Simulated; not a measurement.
**One crystal, many levels of theory: GaN (honeycomb monolayer)**

Which level of theory is worth its cost for the gap of GaN (honeycomb monolayer)?

Program: an electronic-structure code. Level of theory: density functionals, hybrids and G0W0, plane waves, PAW. Results are calculated unless marked as measured.

## (1) Starting point

The cell holds 2 atoms: 1 Ga and 1 N. Cell: a = 3.207 Å, b = 3.207 Å, c = 23.200 Å, α = 90.0°, β = 90.0°, γ = 120.0°. Vacuum lies along c.

Coordinates:

```cif
data_structure
_symmetry_space_group_name_H-M 'P 1'
_symmetry_Int_Tables_number 1
_cell_length_a 3.2066
_cell_length_b 3.2066
_cell_length_c 23.2000
_cell_angle_alpha 90.000
_cell_angle_beta 90.000
_cell_angle_gamma 120.000
_cell_volume 206.59
loop_
_atom_site_label
_atom_site_type_symbol
_atom_site_fract_x
_atom_site_fract_y
_atom_site_fract_z
_atom_site_occupancy
Ga1 Ga 0.33333 0.66667 0.50000 1
N2 N 0.66667 0.33333 0.50000 1
```

The structure was relaxed with PBE-D3(BJ). The runs that relaxed it are not among those shown. The Coulomb interaction is cut off across the vacuum.

## (2) PBE on the 9×9×1 mesh

The cheap functional maps the bands first; the places of the edges decide which points the dearer methods must see.

This step: DFT, PBE, plane waves, PAW; PAW set soft_1.

The input, input.yaml:

```yaml
crystal:
  lattice:
    - [3.2065922944, 0.0, 0.0]
    - [-1.6032961472, 2.7769903865, 0.0]
    - [0.0, 0.0, 23.2]
  atoms:
    - { symbol: Ga, position: [0.3333333333, 0.6666666667, 0.5] }
    - { symbol: "N", position: [0.6666666667, 0.3333333333, 0.5] }
  periodic: [true, true, false]
kpoints:
  mp_grid: { grid: [9, 9, 1] }
  band_path:
    path:
      - [0, 0, 0]
      - [0.5, 0, 0]
      - [0.3333333333333, 0.3333333333333, 0]
      - [0, 0, 0]
    npoints: 10
hamiltonian:
  xc: pbe
  pseudopotentials: { kind: paw, paw: { folder: soft_1 } }
scf:
  occupations: { method: fermi_dirac, width: 0.02 }
  n_extra_bands: 4
output:
  eigenvalues: true
  write_density: true
  write_potential: true
  elf: true
  volumetric_format: npy
```

The run is started by

```bash
$ dft run input.yaml --threads 4 --pin off --max-ram 17510MiB --backend cpu --events-out ev --progress --plain --runs-dir out
```

Numbers of over 12 decimals in the logs are rounded to 6 here.

Log:

```text
scf.n_extra_bands = 4 over 9 filled bands (N_el = 18.0): the run solves 13 bands
Engine: dft, aarch64-unknown-linux-gnu
Pseudopotentials: kind: paw
Pseudopotential: Ga, paw, valence charge 13, recommended cutoff 420 eV (normal), soft_1/Ga.paw
Pseudopotential: N, paw, valence charge 5, recommended cutoff 420 eV (normal), soft_1/N.paw
Functional definition: PBE
  parameter kappa = 0.804
  parameter beta = 0.066725
  exchange = pbe_x(kappa = kappa, mu = beta*pi^2/3)
  correlation = pbe_c(beta = beta)
Crystal: 2 atoms, lattice volume = 206.588 Å³
Basis set: ecut = 420 eV, 4085 PW (Γ)
Bands: 13, of which v1, the nominal top of the filled ones, is band 9 counted from 1 (8 counted from 0)
Symmetry: 12 space group operations
Space group: P-6m2 (ITA 187), of the structure as read, at distance tolerance 5.9e-5 Å
k-points: 12 of 81 (time reversal used)
Non-local potential: Ga, projectors of the file, l = 0: 2, l = 1: 2, l = 2: 3, l = 3: 1
Non-local potential: N, projectors of the file, l = 0: 2, l = 1: 2, l = 2: 1
PAW form: soft (Blöchl's): semilocal exchange-correlation on the pseudo side does not see the compensation charge
PAW one-centre angular grid: Ga, 590 points (default); XC on 64 Gauss nodes
PAW one-centre angular grid: N, 110 points (default); XC on 64 Gauss nodes
Initial density: superposition of atomic densities (neutral atoms: chi_scale 0, normalization atom)
Initial wavefunctions: pseudopotential atomic-orbital guess
Functional: x = pbe(κ = 0.804, μ = 0.219515), c = pbe(β = 0.066725)
SCF iter   1: F=—  HF=-4170.036303 eV  |F-HF|=—  |Δ(HF+E_count)|=         —  Δρ=6.18e-2  dr2=1.02e1  ethr=3.10e-3  ⟨swp⟩=8.2  Hψ=1278  notcnv=0
preconditioner: auto → none  [insulator: Δε(μ)=4.347 eV  Ē_g=16.962 eV  σ=0.020 eV  W_gap=1.00  n_scr=12 (ndim 8)  ℏωp=11.0 eV  f_vac=0.785  D(μ)=0.00/eV (n_scr^D=0)  ε∞_Penn≈1.4]
SCF iter   2: F=—  HF=-4168.235760 eV  |F-HF|=—  |Δ(HF+E_count)|=    1.80e0  Δρ=4.73e-2  dr2=4.02e0  ethr=3.10e-3  ⟨swp⟩=4.2  Hψ=526  notcnv=0
SCF iter   3: F=—  HF=-4167.226134 eV  |F-HF|=—  |Δ(HF+E_count)|=    1.01e0  Δρ=9.69e-3  dr2=1.15e-1  ethr=3.10e-3  ⟨swp⟩=3.0  Hψ=454  notcnv=0
SCF iter   4: F=—  HF=-4167.228039 eV  |F-HF|=—  |Δ(HF+E_count)|=   1.90e-3  Δρ=3.92e-3  dr2=2.84e-2  ethr=6.42e-4  ⟨swp⟩=4.3  Hψ=416  notcnv=0
SCF iter   5: F=—  HF=-4167.213116 eV  |F-HF|=—  |Δ(HF+E_count)|=   1.49e-2  Δρ=1.33e-3  dr2=5.20e-3  ethr=1.58e-4  ⟨swp⟩=3.1  Hψ=366  notcnv=0
SCF iter   6: F=—  HF=-4167.211722 eV  |F-HF|=—  |Δ(HF+E_count)|=   1.39e-3  Δρ=6.66e-4  dr2=1.08e-3  ethr=2.89e-5  ⟨swp⟩=3.2  Hψ=275  notcnv=0
SCF iter   7: F=—  HF=-4167.211432 eV  |F-HF|=—  |Δ(HF+E_count)|=   2.90e-4  Δρ=1.37e-4  dr2=3.89e-5  ethr=5.99e-6  ⟨swp⟩=3.5  Hψ=349  notcnv=0
SCF iter   8: F=—  HF=-4167.211408 eV  |F-HF|=—  |Δ(HF+E_count)|=   2.37e-5  Δρ=1.73e-5  dr2=3.76e-7  ethr=2.16e-7  ⟨swp⟩=3.4  Hψ=309  notcnv=0
SCF iter   9: F=-4167.211408 eV  HF=-4167.211408 eV  |F-HF|=3.83e-8  |Δ(HF+E_count)|=   1.65e-7  Δρ=4.77e-6  dr2=4.25e-8  ethr=5.56e-10  ⟨swp⟩=6.2  Hψ=875  notcnv=0
SCF 1 converged in 9 iterations: F = -4167.211408 eV  dr2 = 4.25e-8
[...]
NSCF: frozen V_eff on 31 k-points
WARN: The output density's exchange-correlation potential varies sharply where the density is thin. Do not read a vacuum level from v_tot or v_xc, or from such a field of the output density. On a cell that repeats whose density bears no net charge and no dipole along the vacuum's axis use v_es (v_loc + v_h of the components); under efield.dipole_correction with no amplitude use v_es + v_field, which holds any externa [...]
SCF converged after 9 iterations
Free energy (F): -4167.211408 eV
Harris-Foulkes:  -4167.211408 eV  (|F-HF|=3.83e-8)
Internal energy: -4167.211408 eV  (E = F + TS)
E sigma→0 (E₀):  -4167.211408 eV
Fermi energy:    -4.192021 eV
--- Per-component energies (eV) ---
  E_band       = -269.224737
  E_kinetic    = 238.440763
  E_local      = -18844.427920  (includes V_loc(G=0)·N_el)
  E_nonlocal   = -55.978653
  E_hartree    = 9477.062785
  E_xc         = -121.274068
  E_vxc        = -129.315206  (∫ρ·V_xc dr)
  E_paw        = -2122.313554  (= ΣΔE_a)
  E_vpaw       = -432.066878  (= ΣTr[D̂ρ^β])
  E_aug_tail   = 0.000673  (compensation charges beyond the density's cutoff)
  E_ewald      = 7261.278566
  E_smearing   = -0.000000  (= −TS)
  E_closure    = 0.000000  (closes the sum)
  Σ components = -4167.211408   (vs F -4167.211408, Δ=0.00e0)
--- Band table (eV; the first three rows and the last of 12) ---
  k-point 0: bands = [... 5 lower, -17.7452, -7.8756, -5.5781, -5.5781, -3.1057, -0.5216 (-0.5253°), -0.1329, 0.6282]
  k-point 1: bands = [... 5 lower, -17.6784, -7.6812, -6.5837, -5.8239, -2.3939, -0.3555 (-0.3580°), 0.1728, 0.8225]
  k-point 2: bands = [... 5 lower, -17.4604, -8.3486, -7.1358, -6.3935, -1.3502, 0.0024 (0.0020°), 0.9465, 1.3664]
  k-point 11: bands = [... 5 lower, -16.2070, -10.8450, -9.5479, -5.2922, -0.2078, 2.1295, 3.5938, 4.0741]
  ° read free of the cell's end (the report's vacuum.weakly_bound_levels)
```

Wall time 2.2 s (4 threads of Arm Neoverse V1, shared host); peak memory 0.41 GiB; 8 s of CPU time.

The column dr2 measures how far the density is from self-consistency, as an energy; F and HF (Harris–Foulkes) agree once it is small.

This step gave:

```yaml
filled_bands: 9
gap: 2.186 eV
valence_top_at: K
conduction_bottom_at: Γ
least_direct_gap: 2.472 eV
cell_height: 23.2 Å
thickness_between_outer_atoms: 0 Å
ionisation_potential_top_face: 5.292 eV
electron_affinity_top_face: 3.106 eV
```

The gap is indirect, with the least direct gap 0.29 eV higher.

## (3) PBE+SOC on the 9×9×1 mesh

Spin-orbit coupling can split or shift the edges; a non-collinear run measures by how much.

This step: DFT, PBE with spin-orbit coupling, plane waves, PAW; PAW set soft_1.

The input, input.yaml:

```yaml
crystal:
  lattice:
    - [3.2065922944, 0.0, 0.0]
    - [-1.6032961472, 2.7769903865, 0.0]
    - [0.0, 0.0, 23.2]
  atoms:
    - { symbol: Ga, position: [0.3333333333, 0.6666666667, 0.5] }
    - { symbol: "N", position: [0.6666666667, 0.3333333333, 0.5] }
  periodic: [true, true, false]
kpoints:
  mp_grid: { grid: [9, 9, 1] }
  band_path:
    path: [[0.0, 0.0, 0.0], [0.5, 0.0, 0.0], [0.3333333333, 0.3333333333, 0.0]]
    npoints: 1
hamiltonian:
  xc: pbe
  pseudopotentials: { kind: paw_fr, paw: { folder: soft_1 } }
scf:
  occupations: { method: fixed }
  n_extra_bands: 8
magnetization:
  noncollinear: true
  spin_orbit: true
output:
  eigenvalues: true
```

Log:

```text
[...]
non-collinear run that drives no moment, with spin-orbit: no starting moment large enough to seed its density (crystal.atoms[].spin), no starting occupations that ask for one, no magnetisation constraint and no magnetic field, so the semilocal B_xc is pinned to zero
Crystal: 2 atoms, lattice volume = 206.588 Å³
Basis set: ecut = 420 eV, 4085 PW (Γ)
Bands: 26, of which v1, the nominal top of the filled ones, is band 18 counted from 1 (17 counted from 0)
Symmetry: 12 space group operations + 12 with time reversal
[...]
k-points: 12 of 81 (time reversal used)
Projection manifold: j_resolved (fully-relativistic pseudo-atomic orbitals)
[...]
Magnetization: |M| = 0.0000 μB,  M = (+0.0000, +0.0000, +0.0000) μB
Absolute magnetization: 0.0000 μB (∫|m|)
  site 0: m = (+0.0000, +0.0000, +0.0000) μB, |m| = 0.0000 μB  (R = 0.76 Å)
  site 1: m = (+0.0000, +0.0000, +0.0000) μB, |m| = 0.0000 μB  (R = 0.76 Å)
Free energy (F): -4167.291901 eV
[...]
Internal energy: -4167.291901 eV  (E = F + TS)
E sigma→0 (E₀):  -4167.291901 eV
Fermi energy:    -5.288481 eV
[...]
--- Band table (eV; the first three rows and the last of 12) ---
  k-point 0: bands = [... 14 lower, -5.5841, -5.5841, -5.5723, -5.5723, -3.1054, -3.1054, -0.5216 (-0.5253°), -0.5216 (-0.5253°), ... 4 higher]
  k-point 1: bands = [... 14 lower, -6.5837, -6.5837, -5.8240, -5.8240, -2.3938, -2.3938, -0.3555 (-0.3580°), -0.3555 (-0.3580°), ... 4 higher]
  k-point 2: bands = [... 14 lower, -7.1364, -7.1364, -6.3935, -6.3935, -1.3502, -1.3502, 0.0023 (0.0019°), 0.0023 (0.0019°), ... 4 higher]
  k-point 11: bands = [... 14 lower, -9.5803, -9.5172, -5.2956, -5.2885, -0.2103, -0.2092, 2.1256, 2.1340, ... 4 higher]
  ° read free of the cell's end (the report's vacuum.weakly_bound_levels)
[key lines of the parts left out:]
SCF converged after 8 iterations
```

Run time: 7.4 s. Hardware: 4 threads; peak memory 0.8 GiB.

Numbers from this step:

* gap: 2.183 eV
* valence top at: K
* conduction bottom at: Γ
* least direct gap: 2.467 eV
* cell height: 23.2 Å
* thickness between outer atoms: 0 Å
* ionisation potential (top face): 5.288 eV
* electron affinity (top face): 3.105 eV

The gap is that of PBE.

## (4) HSE06 on the 6×6×1 mesh

The screened hybrid is the usual rung above semilocal functionals: a quarter of exact exchange, cut off beyond a few ångström.

This step: DFT, HSE06, plane waves, PAW; PAW set soft_1.

input.yaml, the sections that differ from step 3:

```yaml
kpoints:
  mp_grid: { grid: [6, 6, 1] }
  band_path:
    path: [[0.0, 0.0, 0.0], [0.5, 0.0, 0.0], [0.3333333333, 0.3333333333, 0.0]]
    npoints: 1
hamiltonian:
  xc: hse06
  pseudopotentials: { kind: paw, paw: { folder: soft_1 } }
scf:
  occupations: { method: fixed }
  n_extra_bands: 4
# crystal, output: as in step 3
# magnetization: removed
```

Log:

```text
[...]
davidson cushion auto → on  (no smearing: the cushion is to keep the highest requested band from converging to the state above it; pin scf.eigensolver.cushion to override)
Crystal: 2 atoms, lattice volume = 206.588 Å³
Basis set: ecut = 420 eV, 4085 PW (Γ)
Bands: 13, of which v1, the nominal top of the filled ones, is band 9 counted from 1 (8 counted from 0)
[... 1 set-up line as in the run before ...]
[...]
k-points: 7 of 36 (time reversal used)
[...]
--- Band table (eV; the first three rows and the last of 7) ---
  k-point 0: bands = [... 5 lower, -20.2312, -8.7429, -6.2389, -6.2389, -2.5624, -0.3335, 0.0383, 0.7293]
  k-point 1: bands = [... 5 lower, -20.0208, -8.2805, -8.1727, -6.7800, -1.3792, 0.0783, 0.7025, 1.1762]
  k-point 2: bands = [... 5 lower, -19.3609, -11.0090, -7.7206, -7.1353, 0.1360, 0.5178, 2.1191, 2.3842]
  k-point 6: bands = [... 5 lower, -18.4445, -11.7863, -10.4783, -5.9992, 0.4211, 3.0923, 3.9703, 4.6991]
  the weakly bound empty levels are not read free of the cell's end (exact_exchange)
[key lines of the parts left out:]
Free energy (F): -4167.595082 eV
Fermi energy:    -5.999191 eV
```

Wall time 27 s (4 threads); peak memory 2 GiB; 1.7 min of CPU time.

Numbers from this step:

| Item | Value |
| --- | --- |
| gap | 3.437 eV |
| valence top at | K |
| conduction bottom at | Γ |
| least direct gap | 3.676 eV |
| ionisation potential (top face) | 5.999 eV |
| electron affinity (top face) | 2.562 eV |

The gap stands +1.25 eV against PBE.

## (5) G0W0@PBE, 6×6×1 mesh, 304 empty bands, screening to 75 eV, PAW set soft_1 files

Now the one-shot GW correction: screening in the RPA, then the self-energy of the levels asked for. This step takes PAW set soft_1 files.

This step: G0W0 on PBE, plane waves, PAW; PAW set soft_1.

The input, input.yaml:

```yaml
crystal:
  lattice:
    - [3.2065922944, 0.0, 0.0]
    - [-1.6032961472, 2.7769903865, 0.0]
    - [0.0, 0.0, 23.2]
  atoms:
    - { symbol: Ga, position: [0.3333333333, 0.6666666667, 0.5] }
    - { symbol: "N", position: [0.6666666667, 0.3333333333, 0.5] }
  periodic: [true, true, false]
kpoints:
  mp_grid: { grid: [6, 6, 1] }
hamiltonian:
  xc: pbe
  pseudopotentials: { kind: paw, paw: { folder: soft_1 } }
scf:
  occupations: { method: fixed }
  convergence: { dr2_threshold: 1.0e-10 }
gw:
  n_empty_bands: 304
  ecut_chi: 75.0
  qp_bands: [v2, c2]
  qp_kpoints: band_edges
  screening: { model: contour_deformation }
```

Log:

```text
[...]
Crystal: 2 atoms, lattice volume = 206.588 Å³
Basis set: ecut = 420 eV, 4085 PW (Γ)
Bands: 13, of which v1, the nominal top of the filled ones, is band 9 counted from 1 (8 counted from 0)
[... 1 set-up line as in the run before ...]
[...]
k-points: 7 of 36 (time reversal used)
[...]
5    11      0.9468    -8.4489    -3.6956   -13.3892  0.7667     2.2503     2.1916  root
     6     8     -9.5425   -20.1224     3.7811   -15.2756  0.6996   -10.6652   -10.6081  root
     6     9     -5.2870   -21.1011     3.0788   -17.1124  0.7326    -6.2234    -6.1969  root
     6    10     -0.2061    -5.2417    -3.5084    -9.6645  0.7889     0.7340     0.7084  root
     6    11      2.1340    -9.4711    -4.4043   -15.2785  0.7386     3.6675     3.5371  root ?
[key lines of the parts left out:]
SCF converged after 11 iterations
Free energy (F): -4167.207584 eV
Fermi energy:    -5.287048 eV
```

It took 73 s on 4 threads; peak memory 2 GiB.

This step gave:

```yaml
bands_summed: 313
plane_waves_in_the_screening_matrix: 297
g0w0_gap_on_the_mesh: 4.136 eV
k_of_the_valence_top: 0.3333, 0.3333, 0
k_of_the_conduction_bottom: 0, 0, 0
starting_gap_on_the_mesh: 2.185 eV
least_direct_g0w0_gap_on_the_computed_points: 4.419 eV
```

The gap on the mesh goes from 2.18 eV to 4.14 eV, a correction of +1.95 eV. Between the two edge states, bare exchange in place of the xc potential would open the gap by 7.85 eV, and correlation takes back 5.90 eV.

## (6) Gap and cost by level

Times are wall times on 4 threads of Arm Neoverse V1, shared host, good to a factor of about two. G0W0 rows are gaps on the mesh, lowered by the amount that the mesh misses the start's edges, a rough step that assumes the same correction there, and left as they are where G0W0 moved an edge. Each GW time includes its own self-consistent start, and the row with a band path holds that path's cost.

```csv
level,mesh,"empty bands, cutoff",gap (eV),least direct gap (eV),time
PBE,9×9×1,-,2.19,2.47,2.2 s
PBE+SOC,9×9×1,-,2.18,2.47,7.4 s
HSE06,6×6×1,-,3.44,3.68,27 s
G0W0@PBE,6×6×1,"304, 75 eV",4.14,-,73 s
```

## (7) Outcome

```yaml
pbe: 2.19 eV
pbe_soc: 2.18 eV
hse06: 3.44 eV
g0w0_pbe: 4.14 eV (313 bands)
how_g0w0_is_read: gap on the mesh, lowered by the amount that the mesh misses the start's edges, a rough step that assumes the same correction there
known_limits: not at the basis limit; coarse mesh for a sheet; no spin-orbit coupling
```

In words: No functional comes within 0.25 eV of G0W0@PBE. Of the functionals, HSE06 lies nearest G0W0@PBE (−0.70 eV), at 0.37 times its time. Spin-orbit coupling changes the PBE gap by −0.003 eV; only rows marked SOC hold it. Bands and cutoff are finite, so the gap is not at the basis limit. The miss can reach some tenths of an eV and take either sign; the mesh is an error of its own. The mesh in the plane is coarse for a sheet; gap and any exciton binding can still move on denser ones.

[Paths, hosts, dates, memory and timing lines, banners, echoed tables and standing remarks are left out of the program output.]

[Logs are printed without paths, hosts, clocks, repeated set-up lines and the standing remarks that a program may print on its own settings, such as how far it seeks lower states.]

[Runs of the session that timed out or met a known fault of the program may be left out.]

[Cells called generated may have been cut or substituted from an entry of the Crystallography Open Database or the Materials Project.]

[Hosts, paths, dates, database ids (printed as entryN), source tags and the programs' standing remarks are cut or masked in the printed files.]
